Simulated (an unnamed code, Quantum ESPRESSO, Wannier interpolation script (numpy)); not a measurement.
# free-standing triangular Rh monolayer, spacing 3.069 A: anisotropy of the anomalous Hall effect

Aim: see how the Hall vector of free-standing triangular Rh monolayer, spacing 3.069 A follows the direction of the moments.

Main program and level: unnamed code; PBE, plane waves, spinors with spin–orbit coupling; Wannier interpolation.

This is a report of a sequence of runs, with most program output left out.

## 1. The starting structure

The cell holds 1 atom: 1 Rh. Cell: a = 3.069 Å, b = 3.069 Å, c = 14.000 Å, α = 90.0°, β = 90.0°, γ = 120.0°. model lattice. Vacuum lies along c.

 

## 2. Self-consistent run, the unnamed code

Without spin–orbit coupling the anomalous Hall conductivity of a collinear magnet vanishes, so the run uses two-component states. It also sets the energy scale for the windows of the Wannier step. With the coupling on, the direction of the moments lowers the symmetry and decides which components may be finite. A path through the zone is solved too, as a test for the model.

Starting order: parallel moments, majority spin along (0.00, 0.00, 1.00).

input.yaml

```yaml
crystal:
  lattice:
    - [3.069, 0.0, 0.0]
    - [-1.5345, 2.657832, 0.0]
    - [0.0, 0.0, 14.0]
  atoms:
    - { symbol: Rh, position: [0.0, 0.0, 0.5], spin: 1.0, spin_axis: [0.0, 0.0, 1.0] }
kpoints:
  mp_grid: { grid: [8, 8, 1] }
  band_path:
    path:
      - [0.0, 0.0, 0.0]
      - [0.4999999975, 3.4e-09, 0.0]
      - [0.3333333317, 0.3333333384, 0.0]
      - [0.0, 0.0, 0.0]
    npoints: 15
scf:
  occupations: { method: fermi_dirac, width: 0.05 }
  n_extra_bands: 11
  max_iter: 120
hamiltonian:
  xc: pbe
  pseudopotentials: { kind: nc_fr }
magnetization:
  noncollinear: true
  spin_orbit: true
basis:
  ecutwfc: 960.0
output:
  write_bands: true
  eigenvalues: true
checkpoint:
  write: ck
```

Started as:

```sh
dft run input.yaml --threads 2 --pin off --max-ram 6144MiB --backend cpu --events-out ev --progress --plain --runs-dir out
```

The job ended after 62 s (2 threads of Arm Neoverse V1, shared host; peak memory 0.79 GiB; 2.1 min of CPU time).

This step gave:

- Fermi energy: -1.753 eV
- magnetization: 1.490 μB

The run ends ferromagnetic, in the typed pattern.

The cutoff lies under the one recommended for these potentials, to save time; total energies need not be converged at it.

## 3. Wannier functions

The dense sums are done on a tight-binding model made from this coarse mesh. The frozen window covers the Fermi energy, where the model has to be best; the outer window reaches high to give the trial orbitals states to project on.

Trial orbitals: Rh 5s, Rh 5p and Rh 4d (18 spinor functions). The windows are counted from the Fermi energy of the run before: outer to 38.0 eV above it, frozen to 3.0 eV.

input.yaml, the sections that differ from step 2:

```yaml
kpoints:
  mp_grid: { grid: [8, 8, 1] }
checkpoint:
  read: ck
  post_process_only: true
output:
  wannier:
    kmesh: [5, 5, 1]
    projections:
      - { species: Rh, l: s, shell: 5 }
      - { species: Rh, l: p, shell: 5 }
      - { species: Rh, l: d, shell: 4 }
    seedname: w
    disentanglement:
      window: [-5.64, 36.25]
      frozen_window: [-5.64, 1.25]
      conv_tol: 1.0e-07
      mix: 0.5
    minimise: true
    conv_tol: 1.0e-05
    max_iter: 1500
    write_tb: true
    ahc: { kmesh: [20, 20, 1], sigma_tolerance_s_per_cm: 25.0 }
# crystal, scf, hamiltonian, magnetization, basis: as in step 2
```

Run time: 4.6 min. Hardware: 2 threads; peak memory 1.9 GiB; 9.1 min of CPU time.

Read from the output:

| Item | Value |
| --- | --- |
| gauge-invariant spread | 16.03 Å² |
| total spread | 20.38 Å² |
| line searches of the spread | 47 |
| subspace iterations | 94 |
| mean miss of frozen states between mesh points | 0.02908 eV |

## 4. Berry-phase sums

The Berry curvature peaks sharply where spin–orbit coupling splits states near the Fermi energy, so the sum is repeated on finer meshes, and a temperature smooths the occupation step.

A script picks the subspace from the projections, lowers the spread by a short descent, and takes spin and orbital operators from the orthonormalised projections. Pairs of states closer than 0.02 eV are damped in the spin and orbital sums (the key broadening serves the optics alone). Meshes are rounded to multiples of the Wannier mesh, and the results are averaged over the point group, which imposes its zeros and equalities. The tops of the windows are set anew from the energies on the Wannier mesh. The key l_leaves_out drops the listed p shells from the orbital operator. The cell holds 14.0 Å along the normal, vacuum included. Logs give S/cm of that cell; tables and results give the sheet's conductance, and components with a current or field along the normal have no meaning. The axis is that of the majority spin, which the programs print as a positive magnetization.

berry.in

```
seed = w
model = projections
fermi_energy = -1.75306
temperature = 200
threads = 2
electrons = 9
moments = -0.000 -0.000 1.229
meshes = 60 60 1  130 130 1  195 195 1
reduce_mesh = true
outer_window = -5.64 35.58
frozen_window = -5.64 1.25
subspace_iterations = 15
spread_steps = 150
start = atomic
l_leaves_out = 2  # p shells of the metals
broadening = 0.05
plane = -0.5 -0.5 -0.0  1 0 0  0 1 0
plane_points = 61
node_window = 0.2
node_mesh = 14
tight_binding_limit = true
bands_file = bands.tsv
path = 0 0 0  0.5 3.4e-09 0  0.33333333 0.33333334 0  0 0 0
check_window = 1.5
```

Started as:

```sh
python berry.py berry.in
```

Run time: 9.7 s. Hardware: 2 threads; peak memory 0.39 GiB.

Counting electrons on the dense mesh moves the Fermi energy by -29 meV from the typed one; the mesh and smearing of the self-consistent run and the miss of the model all enter. All sums of the script use the moved value.

The model follows the run's bands within 1.5 eV of the Fermi energy to 12 meV r.m.s. and 74 meV at worst, inside the 50 and 400 meV that were set as limits.

On the meshes from coarse to fine the Hall conductance at 200 K reads -0.442, -0.358 and -0.369 e²/h. The last step changes it by about 3 %.

On the meshes from coarse to fine the spin Hall component z:xy at 200 K reads 0.364, 0.386 and 0.384 (hbar/e) e²/h. The last step changes it by under 1 %, so at the Fermi energy the sum has settled for this model.

T = 200 K, mesh [195, 195, 1]. Table of anomalous Hall conductivity, xy by shift of the Fermi energy, zero at the neutral filling:

shift of the Fermi energy (eV), anomalous Hall conductivity, xy (e²/h) and a bar from the least value:
```
    -1.50      -1.15 ##########
    -1.40      -3.05 
    -1.30      -1.87 ######
    -1.20      -0.24 ###############
    -1.10       2.33 ############################
    -1.00       0.89 #####################
    -0.90      -2.81 #
    -0.80      -3.04 
    -0.65      -2.63 ##
    -0.55      -1.17 ##########
    -0.45      -0.94 ###########
    -0.35      -0.59 #############
    -0.25      -0.41 ##############
    -0.15      -0.07 ################
    -0.05       0.05 ################
     0.00      -0.37 ##############
     0.05      -0.12 ###############
     0.15       1.34 #######################
     0.25       2.65 ##############################
     0.35       1.27 #######################
     0.45       0.79 ####################
     0.55       1.14 ######################
     0.65       1.11 ######################
     0.80       0.65 ###################
     0.90       0.48 ###################
     1.00       0.37 ##################
     1.10       0.29 ##################
     1.20       0.23 #################
     1.30       0.18 #################
     1.40       0.15 #################
     1.50       0.12 #################
```

T = 200 K, mesh [195, 195, 1]. The spin Hall conductivity, z:xy by shift of the Fermi energy, zero at the neutral filling:

```
shift of the Fermi energy (eV)  spin Hall conductivity, z:xy ((hbar/e) e²/h)
                         -1.50                                        -0.839
                         -1.40                                         -0.31
                         -1.30                                        -0.494
                         -1.20                                        -0.166
                         -1.10                                         0.044
                         -1.00                                         0.683
                         -0.90                                          1.43
                         -0.80                                         0.787
                         -0.65                                         0.549
                         -0.55                                         0.349
                         -0.45                                         0.245
                         -0.35                                         0.262
                         -0.25                                         0.316
                         -0.15                                         0.358
                         -0.05                                         0.406
                          0.00                                         0.384
                          0.05                                         0.262
                          0.15                                         0.444
                          0.25                                          1.44
                          0.35                                         0.784
                          0.45                                          0.53
                          0.55                                         0.681
                          0.65                                         0.656
                          0.80                                         0.428
                          0.90                                         0.335
                          1.00                                         0.274
                          1.10                                         0.229
                          1.20                                         0.193
                          1.30                                         0.166
                          1.40                                         0.145
                          1.50                                         0.128
```

## 5. Self-consistent run, the unnamed code

The moments are set along another axis, and the chain is run anew.

Starting order: parallel moments, majority spin along (1.00, 0.00, 0.00).

input.yaml, the sections that differ from step 3:

```yaml
crystal:
  lattice:
    - [3.069, 0.0, 0.0]
    - [-1.5345, 2.657832, 0.0]
    - [0.0, 0.0, 14.0]
  atoms:
    - { symbol: Rh, position: [0.0, 0.0, 0.5], spin: 1.0, spin_axis: [1.0, 0.0, 0.0] }
kpoints:
  mp_grid: { grid: [8, 8, 1] }
  band_path:
    path:
      - [0.0, 0.0, 0.0]
      - [0.4999999975, 3.4e-09, 0.0]
      - [0.3333333317, 0.3333333384, 0.0]
      - [0.0, 0.0, 0.0]
    npoints: 15
output:
  write_bands: true
  eigenvalues: true
checkpoint:
  write: ck
# scf, hamiltonian, magnetization, basis: as in step 3
```

Started as:

```sh
dft run input.yaml --threads 2 --pin off --max-ram 6144MiB --backend cpu --events-out ev --progress --plain --runs-dir out
```

Elapsed: 76 s, on 2 threads; peak memory 0.89 GiB; 2.5 min of CPU time.

Read from the output:

- Fermi energy: -1.807 eV
- magnetization: 1.512 μB

The run ends ferromagnetic, in the typed pattern.

## 6. Overlaps and projections

The Wannier step is made anew for this run.

Trial orbitals: Rh 5s, Rh 5p and Rh 4d (18 spinor functions). The windows are counted from the Fermi energy of the run before: outer to 38.0 eV above it, frozen to 3.0 eV.

input.yaml, the sections that differ from step 5:

```yaml
kpoints:
  mp_grid: { grid: [8, 8, 1] }
checkpoint:
  read: ck
  post_process_only: true
output:
  wannier:
    kmesh: [5, 5, 1]
    projections:
      - { species: Rh, l: s, shell: 5 }
      - { species: Rh, l: p, shell: 5 }
      - { species: Rh, l: d, shell: 4 }
    seedname: w
    disentanglement:
      window: [-5.68, 36.19]
      frozen_window: [-5.68, 1.19]
      conv_tol: 1.0e-07
      mix: 0.5
    minimise: true
    conv_tol: 1.0e-05
    max_iter: 1500
    write_tb: true
    ahc: { kmesh: [20, 20, 1], sigma_tolerance_s_per_cm: 50.0 }
# crystal, scf, hamiltonian, magnetization, basis: as in step 5
```

Wall time 7.7 min (2 threads); peak memory 2 GiB.

Numbers from this step:

- gauge-invariant spread: 15.94 Å²
- total spread: 20.26 Å²
- line searches of the spread: 52
- subspace iterations: 94
- mean miss of frozen states between mesh points: 0.02911 eV

## 7. Sums over the zone

The script again builds its own model from the overlaps and sums it.

berry.in

```
seed = w
model = projections
fermi_energy = -1.80730
temperature = 200
threads = 2
electrons = 9
moments = 1.255 -0.000 0.000
meshes = 60 60 1  130 130 1  195 195 1
reduce_mesh = true
outer_window = -5.68 35.57
frozen_window = -5.68 1.19
subspace_iterations = 15
spread_steps = 150
start = atomic
broadening = 0.05
plane = -0.5 -0.5 -0.0  1 0 0  0 1 0
plane_points = 61
node_window = 0.2
node_mesh = 14
tight_binding_limit = true
bands_file = bands.tsv
path = 0 0 0  0.5 3.4e-09 0  0.33333333 0.33333334 0  0 0 0
check_window = 1.5
```

Started as:

```sh
python berry.py berry.in
```

The job ended after 14 s (2 threads; peak memory 0.39 GiB; 21 s of CPU time).

Counting electrons on the dense mesh moves the Fermi energy by -34 meV from the typed one; the mesh and smearing of the self-consistent run and the miss of the model all enter. All sums of the script use the moved value.

The model follows the run's bands within 1.5 eV of the Fermi energy to 12 meV r.m.s. and 70 meV at worst, inside the 50 and 400 meV that were set as limits.

The magnetic point group allows no Hall current in the plane, so the Hall and Nernst sums vanish at every filling.

## 8. Side by side

```
                          run  Hall conductance, xy (e²/h)  miss along the path near the Fermi energy, r.m.s. (eV)  core-minutes
spin along (0.00, 0.00, 1.00)                       -0.369                                                  0.0123            12
spin along (1.00, 0.00, 0.00)                            0                                                  0.0118            18
```

## 9. Outcome

```json
{
  "Hall conductance, xy, spin along (0.00, 0.00, 1.00)": "-0.369 e²/h",
  "Hall conductance, xy, spin along (1.00, 0.00, 0.00)": "0 e²/h"
}
```

In words: The sheet's Hall conductance is -0.369 e²/h with the spin along the normal and 0 e²/h with it in the plane, where the symmetry of this direction forbids it at every filling. The key l_leaves_out is set in some of the runs alone, so the orbital Hall values in their logs rest on different operators. The free energy is lowest for spin along (1.00, 0.00, 0.00), by 9.2 meV a cell; on these meshes that difference is a rough guide at best. Only the intrinsic part is computed; wherever there are carriers, scattering adds side-jump and skew parts of either sign. The typed magnetic state was kept; it was not shown to be the lowest, and a real sample may order otherwise. The atoms were not relaxed.

[Logs and program files are shortened in this print: banners, set-up blocks, solver, clock and traceback lines can be left out without a mark of their own.]

[Logs are printed without paths, hosts, clocks, repeated set-up lines and the standing remarks that a program may print on its own settings, such as how far it seeks lower states.]

[Hosts, paths, dates, database ids (printed as entryN), source tags and the programs' standing remarks are cut or masked in the printed files.]

[Where a cell is said to come from a database of computed structures, the database is the Materials Project.]

[Lattice constants of own cells that a recipe calls measured were typed without a cited source.]

[This study's Quantum ESPRESSO runs used version 7.5.]
